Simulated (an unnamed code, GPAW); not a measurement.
# Photoemission of Si(111) with Cl on 25 % of the top atoms and H on the rest, part 2 of 2

Aim: core-level components, unfolded bands and work function of Si(111) with Cl on 25 % of the top atoms and H on the rest.

The unnamed code and GPAW 26.7.0; DFT, PBE, plane-wave PAW, default files, scalar-relativistic (the session's first sound run).

So far, gap on the k-mesh (eV): step 2 (relaxation) 1.10.

### 3. Bands by layer (continued)

This run's widths, added to any smearing of the DOS itself: Gaussian 0.35 eV, Lorentzian 0.2 eV plus 0.05 an eV of depth. The intensity by binding energy, zero at the valence-band maximum; values in % of the maximum within 13 eV:

```csv
binding energy (eV),21.2 eV,60 eV,150 eV,1486.7 eV,9251.7 eV
-1.0,1.04,1.94,1.80,1.54,0.893
-0.5,1.50,3.17,2.93,2.22,1.11
0.0,3.03,9.40,8.59,5.22,1.68
0.5,6.26,20.7,18.8,10.7,2.76
1.0,17.7,44.9,40.2,23.0,6.28
1.5,34.0,73.7,68.0,42.0,13.9
2.0,35.8,77.3,73.2,47.2,17.2
2.5,55.1,83.7,81.7,53.4,19.8
3.0,68.6,83.3,83.3,54.4,20.1
3.5,97.4,98.4,98.8,68.9,29.8
4.0,76.1,79.8,76.6,54.9,25.1
4.5,44.7,49.4,48.3,40.2,22.9
5.0,23.5,29.7,27.1,32.9,25.3
5.5,29.0,39.1,34.1,49.6,42.1
6.0,23.6,43.8,38.2,65.0,58.2
6.5,25.5,55.3,47.7,86.8,79.7
7.0,16.3,36.3,30.9,60.3,56.5
7.5,13.7,31.5,26.3,55.2,52.9
8.0,13.0,32.5,27.0,61.4,60.0
8.5,12.7,38.4,32.1,77.6,76.9
9.0,13.5,46.9,39.3,98.5,98.3
9.5,11.6,44.5,37.7,97.2,97.6
10.0,9.05,35.7,30.0,78.2,78.8
10.5,6.74,28.3,24.0,64.0,64.8
11.0,4.02,18.8,16.0,43.7,44.5
11.5,-,11.1,9.53,26.3,26.9
12.0,-,5.58,4.80,12.6,12.8
12.5,-,3.60,3.09,7.62,7.73
13.0,-,2.97,2.55,6.02,6.14
13.5,-,2.96,2.55,5.84,6.02
14.0,-,3.59,3.09,6.96,7.29
14.5,-,5.53,4.76,10.6,11.3
15.0,-,11.5,9.85,21.9,23.6
15.5,-,25.6,22.0,49.0,52.9
16.0,-,24.1,20.7,46.1,49.7
16.5,-,10.3,8.82,19.6,21.1
17.0,-,4.74,4.08,9.03,9.66
17.5,-,2.72,2.34,5.16,5.49
```

Maxima picked by a test of local sharpness, so broad peaks and shoulders can be missing; peaks within 0.45 eV of a curve's cut are left out. Valence peaks, by row:

```csv
photon energy (eV),binding energy (eV),height (% of the maximum within 13 eV),main shell,its share (%)
21.2,8.996,13.52,H 1s,40.41
21.2,8.196,13.57,H 1s,46.87
21.2,6.496,25.73,H 1s,43.46
21.2,5.496,29.17,H 1s,44.98
21.2,3.596,100,Cl 3p,63.96
21.2,2.796,70.98,Cl 3p,63.44
21.2,1.696,36.28,Cl 3p,51.04
60,15.75,29.15,Cl 3s,91.57
60,9.046,47.22,Si 3s,70.81
60,6.546,55.82,Si 3s,46.63
60,3.596,100,Si 3p,49.66
60,2.746,89.9,Si 3p,62.66
60,1.696,80.29,Si 3p,79.56
150,15.75,25.07,Cl 3s,92.05
150,9.096,39.66,Si 3s,71.68
150,6.546,48.13,Si 3s,46.25
150,3.546,100,Cl 3p,47.6
150,2.746,89.22,Si 3p,57.07
150,1.696,74.93,Si 3p,76.34
1487,15.75,55.84,Cl 3s,94.8
1487,9.146,100,Si 3s,93.13
1487,6.546,88.04,Si 3s,83.69
1487,3.546,70.05,Cl 3p,35.64
1487,2.746,57.72,Si 3p,44.6
1487,1.746,47.3,Si 3p,60.29
9252,15.75,60.25,Cl 3s,95.91
9252,9.146,100,Si 3s,97.39
9252,7.296,54.98,Si 3s,95.79
9252,6.546,80.98,Si 3s,95.41
9252,3.596,30.86,Si 3s,79.24
9252,2.746,20.9,Si 3s,72.59
```

From the valence-band maximum. Planar mean, electrostatic potential against z:

```csv
z (Å),"planar mean, electrostatic potential (eV)"
0.0,4.94
0.5,4.84
1.0,4.73
1.5,4.68
2.0,4.68
2.5,4.68
3.0,4.68
3.5,4.68
4.0,4.68
4.5,4.68
5.0,4.67
5.5,4.65
6.0,4.54
6.5,4.03
7.0,2.13
7.5,1.85
8.0,-4.02
8.5,-9.73
9.0,-11.0
9.5,-6.82
10.0,0.00323
10.5,2.04
11.0,-1.93
11.5,-8.44
12.0,-11.2
12.5,-8.50
13.0,-2.05
13.5,2.02
14.0,0.0770
14.5,-6.76
15.0,-11.1
15.5,-9.86
16.0,-4.12
16.5,1.87
17.0,1.89
17.5,2.30
18.0,3.34
18.5,4.77
19.0,5.13
19.5,5.19
20.0,5.20
20.5,5.20
21.0,5.20
21.5,5.20
22.0,5.20
22.5,5.20
23.0,5.20
23.5,5.18
24.0,5.07
```

Shapes are the site's partial DOS without matrix elements, which overweights lines from ligand s bands. Table of intensity by emission energy less the core level's binding energy, zero at the valence-band maximum; read off at these points; 7 of 10 lines; values in % of the unpolarised maximum:

```csv
emission energy less the core level's binding energy (eV),Cl K-beta,"Cl K-beta, E along x","Cl K-beta, E along y","Cl K-beta, E along z","Cl L2,3",Si K-beta,"Si K-beta, E along x"
-17.50,0.304,0.217,0.217,0.480,6.22,0.406,0.352
-17.00,0.371,0.233,0.233,0.645,11.6,0.492,0.394
-16.50,0.495,0.251,0.251,0.982,27.1,0.659,0.455
-16.00,0.697,0.271,0.271,1.55,76.6,0.962,0.543
-15.50,0.742,0.294,0.294,1.64,82.9,1.04,0.605
-15.00,0.600,0.320,0.320,1.16,29.8,0.849,0.634
-14.50,0.533,0.349,0.349,0.899,12.4,0.796,0.701
-14.00,0.533,0.383,0.383,0.832,6.58,0.850,0.809
-13.50,0.569,0.422,0.422,0.863,4.06,0.975,0.963
-13.00,0.632,0.468,0.468,0.962,2.77,1.18,1.19
-12.50,0.725,0.521,0.521,1.13,2.04,1.52,1.56
-12.00,0.863,0.585,0.585,1.42,1.64,2.17,2.23
-11.50,1.08,0.664,0.664,1.92,1.56,3.54,3.67
-11.00,1.42,0.762,0.762,2.72,1.73,5.81,6.09
-10.50,1.88,0.886,0.886,3.88,2.14,8.93,9.55
-10.00,2.52,1.04,1.04,5.49,2.46,11.8,12.6
-9.50,3.33,1.23,1.23,7.52,2.68,15.0,16.5
-9.00,4.36,1.47,1.47,10.1,3.19,16.2,18.0
-8.50,5.34,1.75,1.75,12.5,2.54,14.9,16.7
-8.00,6.60,2.14,2.14,15.5,2.61,14.0,15.6
-7.50,8.21,2.75,2.75,19.1,2.31,15.7,16.6
-7.00,10.9,3.78,3.78,25.2,2.06,21.6,20.7
-6.50,15.5,5.34,5.34,35.9,3.60,32.3,29.2
-6.00,19.0,7.25,7.25,42.5,2.21,28.2,27.1
-5.50,24.8,10.7,10.7,53.0,2.94,24.6,21.3
-5.00,30.1,19.2,19.2,51.7,1.28,24.5,22.4
-4.50,53.2,44.1,44.1,71.3,1.61,39.6,36.6
-4.37,60.9,54.6,54.6,73.5,1.70,47.1,43.1
-4.00,79.3,90.1,90.1,57.5,0.794,66.2,59.0
-3.57,99.7,131,131,37.4,0.544,77.4,72.7
-3.50,99.4,132,132,34.9,0.504,78.0,74.4
-3.00,81.3,111,111,22.1,0.281,85.6,82.3
-2.50,62.3,86.3,86.3,14.4,0.236,96.1,98.1
-2.00,41.4,56.4,56.4,11.5,0.281,98.9,104
-1.50,30.4,40.5,40.5,10.3,0.284,92.3,90.5
-1.00,16.4,21.3,21.3,6.64,0.188,62.0,68.8
-0.50,8.44,11.0,11.0,3.28,0.120,33.6,42.9
0.00,4.99,6.42,6.42,2.14,0.107,17.0,21.8
0.50,3.28,4.12,4.12,1.60,0.0976,7.20,8.43
1.00,2.40,2.97,2.97,1.26,0.0902,4.23,4.69
```

The spectra weight each projected shell by its atomic cross section (Dirac–Hartree–Slater) and angular factor, for linear light with the analyser at 0° from the polarisation. Broadening, on top of any smearing of the DOS itself: a Gaussian of 0.35 eV and a Lorentzian of 0.2 eV plus 0.05 times the binding energy (full widths), Fermi edge at 77 K. Each atom is damped by exp[−depth/(λ cos θ)], θ = 30° from the normal, λ from the universal curve. Curves are cut 10 eV under the photon energy, above any shell that the free atom's threshold puts out of reach, or at the lower edge of the window: 11.2 eV at 21.2 eV, 17.6 eV at 60 eV, 17.6 eV at 150 eV, 17.6 eV at 1486.7 eV and 17.6 eV at 9251.7 eV. Dipole terms alone, which is rough above 3 keV; no background, satellites or final-state effects.

Share of each shell in the spectrum's area (%), by photon energy:

```csv
shell,21.2 eV,60 eV,150 eV,1486.7 eV,9251.7 eV
Cl 3s,0.0,8.0,7.6,12.9,17.0
Cl 3p,49.3,12.3,21.3,8.2,1.3
H 1s,31.6,6.9,1.1,0.1,0.0
Si 3s,7.3,27.7,25.9,62.6,79.2
Si 3p,11.8,45.1,44.1,16.2,2.4
```

Cross sections used, in Mb an electron:

```csv
shell,21.2 eV,60 eV,150 eV,1486.7 eV,9251.7 eV
Cl 3s,-,0.20,0.079,0.0012,1.4e-5
Cl 3p,2.7,0.18,0.088,3.8e-4,8.2e-7
H 1s,1.9,0.092,0.0055,3.0e-6,6.0e-9
Si 3s,0.13,0.15,0.041,5.3e-4,4.8e-6
Si 3p,0.15,0.13,0.034,8.8e-5,1.4e-7
```

Regions along c: top from 15.2 to 21.6 Å, middle from 9.9 to 14.8 Å, bottom from 3.0 to 9.5 Å.

States with weight above 0.08 nearest the zero at Γ of the zone, within the window kept, -7.4 to 4.9 eV (levels that the program groups as degenerate share a row):

```csv
E (eV),"weight, total","weight, top","weight, middle","weight, bottom"
-2.82,0.10,0.10,0.00,0.00
-1.25,0.96,0.17,0.53,0.21
-0.85,1.99,0.16,1.36,0.31
-0.44,1.98,0.44,0.40,0.80
0.00,1.99,0.32,0.92,0.55
1.85,0.91,0.11,0.56,0.16
2.19,0.94,0.22,0.25,0.34
2.54,0.96,0.11,0.55,0.24
3.10,1.98,0.29,1.11,0.42
3.14,0.10,0.07,0.02,0.00
```

The largest force component on a free atom is 0.013 eV/Å, so the atoms are at rest for these settings too.

### 4. GPAW: core holes

This step: DFT, PBE, PAW datasets of GPAW, plane waves, scalar-relativistic (GPAW 26.7.0).

Core holes in GPAW use datasets generated with one core electron removed, a separate route to the same levels.

File run.py:

```python
import json
import numpy as np
from ase import Atoms
from ase.parallel import paropen
from gpaw import GPAW, PW, FermiDirac, Mixer, MixerDif, setup_paths

setup_paths.insert(0, '.')
atoms = Atoms(['Cl', 'H', 'H', 'H', 'Si', 'Si', 'Si', 'Si', 'Si', 'Si', 'Si', 'Si', 'Si', 'Si', 'Si', 'Si', 'Si', 'Si', 'Si', 'Si', 'Si', 'Si', 'Si', 'Si', 'Si', 'Si', 'Si', 'Si', 'H', 'H', 'H', 'H'],
              cell=[[7.67918, 0.0, 0.0], [3.83959, 6.650365, 0.0], [0.0, 0.0, 24.593777]],
              scaled_positions=[[0.0, -0.0, 0.716102], [0.500432, -0.000864, 0.693417], [-0.000864, 0.500432, 0.693417], [0.500432, 0.500432, 0.693417], [-0.0, -0.0, 0.630605], [0.499745, 0.00051, 0.632367], [0.00051, 0.499745, 0.632367], [0.499745, 0.499745, 0.632367], [0.832449, 0.335101, 0.600424], [0.333333, 0.333333, 0.600678], [0.832449, 0.832449, 0.600424], [0.335101, 0.832449, 0.600424], [0.833427, 0.333147, 0.504284], [0.333333, 0.333333, 0.504601], [0.833427, 0.833427, 0.504284], [0.333147, 0.833427, 0.504284], [0.166788, 0.166788, 0.471868], [0.666424, 0.166788, 0.471868], [0.166788, 0.666424, 0.471868], [0.666667, 0.666667, 0.471815], [0.166667, 0.166667, 0.375857], [0.666667, 0.166667, 0.375857], [0.166667, 0.666667, 0.375857], [0.666667, 0.666667, 0.375857], [0.0, 0.0, 0.343989], [0.5, 0.0, 0.343989], [-0.0, 0.5, 0.343989], [0.5, 0.5, 0.343989], [0.0, 0.0, 0.284625], [0.5, 0.0, 0.284625], [-0.0, 0.5, 0.284625], [0.5, 0.5, 0.284625]],
              pbc=(True, True, False))
params = dict(mode=PW(500),
              xc='PBE',
              kpts={'size': (3, 3, 1), 'gamma': True},
              occupations=FermiDirac(0.02),
              nbands=-23,
              maxiter=200,
              txt='gs.txt',
              mixer=Mixer(0.05, 8, 80),
              poissonsolver={'dipolelayer': 'xy'})
atoms.calc = calc = GPAW(**params)
atoms.get_potential_energy()
ef = calc.get_fermi_level()
nk, ns = len(calc.get_ibz_k_points()), calc.get_number_of_spins()
out = dict(free=atoms.get_potential_energy(force_consistent=True), ef=ef, nel=calc.get_number_of_electrons(), cell=atoms.cell[:], frac=atoms.get_scaled_positions(wrap=False),
           eig=[[calc.get_eigenvalues(k, s) for k in range(nk)] for s in range(ns)], forces=atoms.get_forces(apply_constraint=False))
out['v'] = calc.get_electrostatic_potential().mean(axis=(0, 1))
out['site_potential'] = calc.get_atomic_electrostatic_potentials()
e0 = out['free'] + calc.get_reference_energy()
out['levels'] = {}
for i in [0, 4, 7, 8]:
    hole = atoms.copy()
    hole.calc = GPAW(**{**params, 'charge': -1, 'txt': f'hole{i}.txt', 'setups': {**params.get('setups', {}), i: 'hole' + params.get('setups', {}).get(atoms[i].symbol, '')}})
    out['levels'][i] = hole.get_potential_energy(force_consistent=True) + hole.calc.get_reference_energy() - e0
    with paropen('out.json', 'w') as f:
        json.dump(out, f, default=lambda a: a.tolist())
```

Run with:

```console
gpaw-setup -f PBE Cl > setup.log
gpaw-setup -f PBE H > setup.log
gpaw-setup -f PBE Si > setup.log
gpaw-setup -f PBE --core-hole=2p,1.0 --name=hole Cl > setup.log
gpaw-setup -f PBE --core-hole=2p,1.0 --name=hole Si > setup.log
OMP_NUM_THREADS=1 mpirun -n 8 gpaw python run.py > run.log
```

This step gave:

* free energy: -155.5465 eV
* Fermi energy: -0.2830 eV
* gap on the k-mesh: 1.103 eV
* ionisation potential, upper face: 5.201 eV
* upper vacuum level less the lowest empty level (Kohn–Sham affinity): 4.098 eV
* ionisation potential, lower face: 4.672 eV

The planar mean, electrostatic potential oscillates, so the rows of the table below give means over windows of 1 Å about each position, cut where the curve ends. Its maxima inside the range that stand out by 2 % of the span (Å: eV): 10.5: 2.11, 13.5: 2.11, 16.7: 2.62. Its minima: 8.6: -11.7, 12.2: -11.6, 15.0: -11.8, 17.6: 0.718.

From the valence-band maximum. The planar mean, electrostatic potential by z; means over each step:

z (Å), planar mean, electrostatic potential (eV) and a bar from the least value:
```
        0        4.8 #############################
        1        4.7 #############################
        2        4.7 #############################
        3        4.7 #############################
        4        4.7 #############################
        5        4.7 #############################
        6        4.5 #############################
        7        2.8 ##########################
        8       -4.3 #############
        9      -11.0 
       10       -0.9 ###################
       11       -2.6 ################
       12      -11.2 
       13       -2.7 ################
       14       -0.8 ###################
       15      -11.1 
       16       -4.4 ############
       17        1.9 ########################
       18        2.8 ##########################
       19        5.1 ##############################
       20        5.2 ##############################
       21        5.2 ##############################
       22        5.2 ##############################
       23        5.2 ##############################
       24        5.2 ##############################
```

Each level is the free energy with the hole less that without it. The electron stays in the lowest empty state, so these are excitation energies, not binding energies. The hole's nearest image is 7.7 Å away, and the holes carry no spin, so absolute levels are rough.

```csv
atom,region,shell,level (eV),shift (eV),j lines (eV),doubts
Cl1,adsorbate,2p,200.99,-,-,-
Si5,layer 1,2p,101.61,+0.77,-,-
Si8,layer 1,2p,100.98,+0.14,-,-
Si9,layer 2,2p,100.84,+0.00,-,-
```

Levels of p, d and f shells are means over their two j lines, weighted by degeneracy; the splitting comes from the atom's own solve. Shifts count from the last listed atom of each element. With the electron kept in the cell, its attraction to the hole differs by site and enters these shifts.

The Si 2p lines of the listed atoms alone (other atoms of the cell aren't counted), as Gaussians 0.3 eV wide, no depth weighting. Intensity against Si 2p level; read off at these points:

```csv
Si 2p level (eV),intensity (%)
100.20,2.2e-4
100.40,0.164
100.60,10.9
100.80,77.4
100.92,99.8
101.00,84.0
101.20,14.7
101.40,15.0
101.60,58.2
101.80,19.7
102.00,0.573
102.20,0.00141
```

### 5. One cell, several programs

Each program ran the same cell and functional with its own potentials and basis. Levels are from each run's zero of energy.

```csv
quantity,unnamed code,GPAW
"ionisation potential, upper face (eV)",5.20,5.20
level at K (eV),-2.25,-
level at K (eV),-2.19,-
level at K (eV),2.19,-
level at K (eV),2.57,-
level at Γ (eV),-1.25,-
level at Γ (eV),-0.85,-
level at Γ (eV),-0.44,-
level at Γ (eV),0.00,-
level at M (eV),-1.76,-
level at M (eV),-1.26,-
level at M (eV),1.13,-
level at M (eV),1.74,-
```

### 6. Outcome

| Quantity | Value |
| --- | --- |
| ionisation potential | 5.20 eV (upper face; lower face 4.68 eV) |
| electron affinity (Kohn–Sham) | 4.10 eV (slab's lowest empty level against the upper vacuum) |
| Si core shifts among the listed atoms, from the last listed one | +0.00 to +0.77 eV |

What this shows: The valence top of Si(111) with Cl on 25 % of the top atoms and H on the rest lies 5.20 eV (upper face; lower face 4.68 eV) below the vacuum and the lowest empty level 4.10 eV below the vacuum of the upper face. Only the strongest levels a point were stored, too few to count surface states. The upper face's value lies 0.53 eV above that of the hydrogen-covered lower face; the difference is the dipole step of the groups. Core shifts: Si +0.00 to +0.77 eV. Among the sites run, the most bound Si 2p level is that of Si5 (layer 1), bonded to 3 Si and 1 Cl; the least bound, 0.77 eV shallower, that of Si9 (layer 2), bonded to 4 Si. That is the order that electronegative neighbours give as a rule, though screening of the hole enters too. These are excitation energies with the electron kept in the cell, so its attraction to the hole, which differs by site, enters the order. At 21.2 eV the valence spectrum has its highest listed peaks within 10.8 eV at 1.7 eV (Cl 3p), 2.8 eV (Cl 3p), 3.6 eV (Cl 3p), 5.5 eV (mixed, H 1s leading) and 6.5 eV (mixed, H 1s leading). At 1486.7 eV the valence spectrum has its highest listed peaks within 13 eV at 1.7 eV (Si 3p), 2.7 eV (mixed, Si 3p leading), 3.5 eV (mixed, Cl 3p leading), 6.5 eV (Si 3s) and 9.1 eV (Si 3s). The shell named is the one with most of the intensity, cross sections included, not always the one with most states there. In the main run, from 1486.7 eV towards hard X-rays the Si 3s share grows by 17 points, as its cross section falls more slowly with photon energy than those of the shells it gains on. The plane-wave programs agree on the ionisation potential, upper face to 0.01 eV. The spectra rest on a 3×3×1 mesh, so closely spaced maxima can be ripples of the mesh. The slab's own atoms span 7.1 Å, so bulk bands appear as a few quantum-well levels, and states of the two faces can mix. The affinity uses the Kohn–Sham gap, which is too small, so the true affinity is lower and the true ionisation potential usually higher.

[Logs are printed without paths, hosts, clocks, repeated set-up lines and the standing remarks that a program may print on its own settings, such as how far it seeks lower states.]

[Hosts, paths, dates, database ids (printed as entryN), source tags and the programs' standing remarks are cut or masked in the printed files.]

[Maps of the electrostatic potential energy from the unnamed code leave out the sawtooth potential of an applied field or a dipole correction, so their vacuum need not be flat; work functions include it.]
